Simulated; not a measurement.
# Does disorder add resistance in series? W(100) layers with 75 % Al

Two lengths of the disordered region are known. What area resistance does the third give?

Set-up. Plane waves with PAW datasets at their recommended cutoffs (420 eV for most), Fermi-Dirac smearing; ballistic transmission by layer matching. The area resistance is RA = A (h/2e²)(1/T − 1/N), with T the zone-mean transmission per spin and N the lead's channels, both averaged over a few energies near the Fermi level; for magnets each spin is taken apart, with h/e², and the two conduct in parallel. Lateral cell 2x2, PBE, a fresh random draw for each length.

The runs, with one result withheld:

| length (Å) | channels N | RA (fΩ m²) |
| --- | --- | --- |
| 6.33 | 5.115 | 3.91 |
| 12.7 | 5.115 | 5.09 |
| 19.0 | 5.135 | ? |

**Fit on the rows shown.**

Ohm's law makes RA linear in the length: the slope is (5.09 − 3.91)/(12.7 − 6.33) = 0.186 fΩ m² per Å, or 186 µΩ cm. Then 5.09 + 0.186 × 6.33. Predicted: 6.27 fΩ m².

Check against the run:

7.90 fΩ m², so the prediction is 21 % too low. The three lengths together give 315 µΩ cm. Single draws scatter; these runs don't part the causes of the miss, and leave the question open.

**Limits.** The scatterers repeat sideways with the small cell. The slope is a raw one; a model of isotropic scattering puts it 1.00 times the bulk value over these lengths. Atoms sit unrelaxed on the host's lattice, and the pair may not mix at random in practice. Spin-orbit coupling is left out, which matters for W.

Measured cost of this study's runs, whether or not they are used above (SCF and transmission, PBE, k-mesh 4×4×1, cutoff 420 eV), all on 4 threads of Arm Neoverse V2, shared host:

| formula | atoms | wall time |
| --- | --- | --- |
| Al3W11 | 56 | 7.5 min |
| AlW2 | 72 | 18 min |
| Al9W13 | 88 | 19 min |
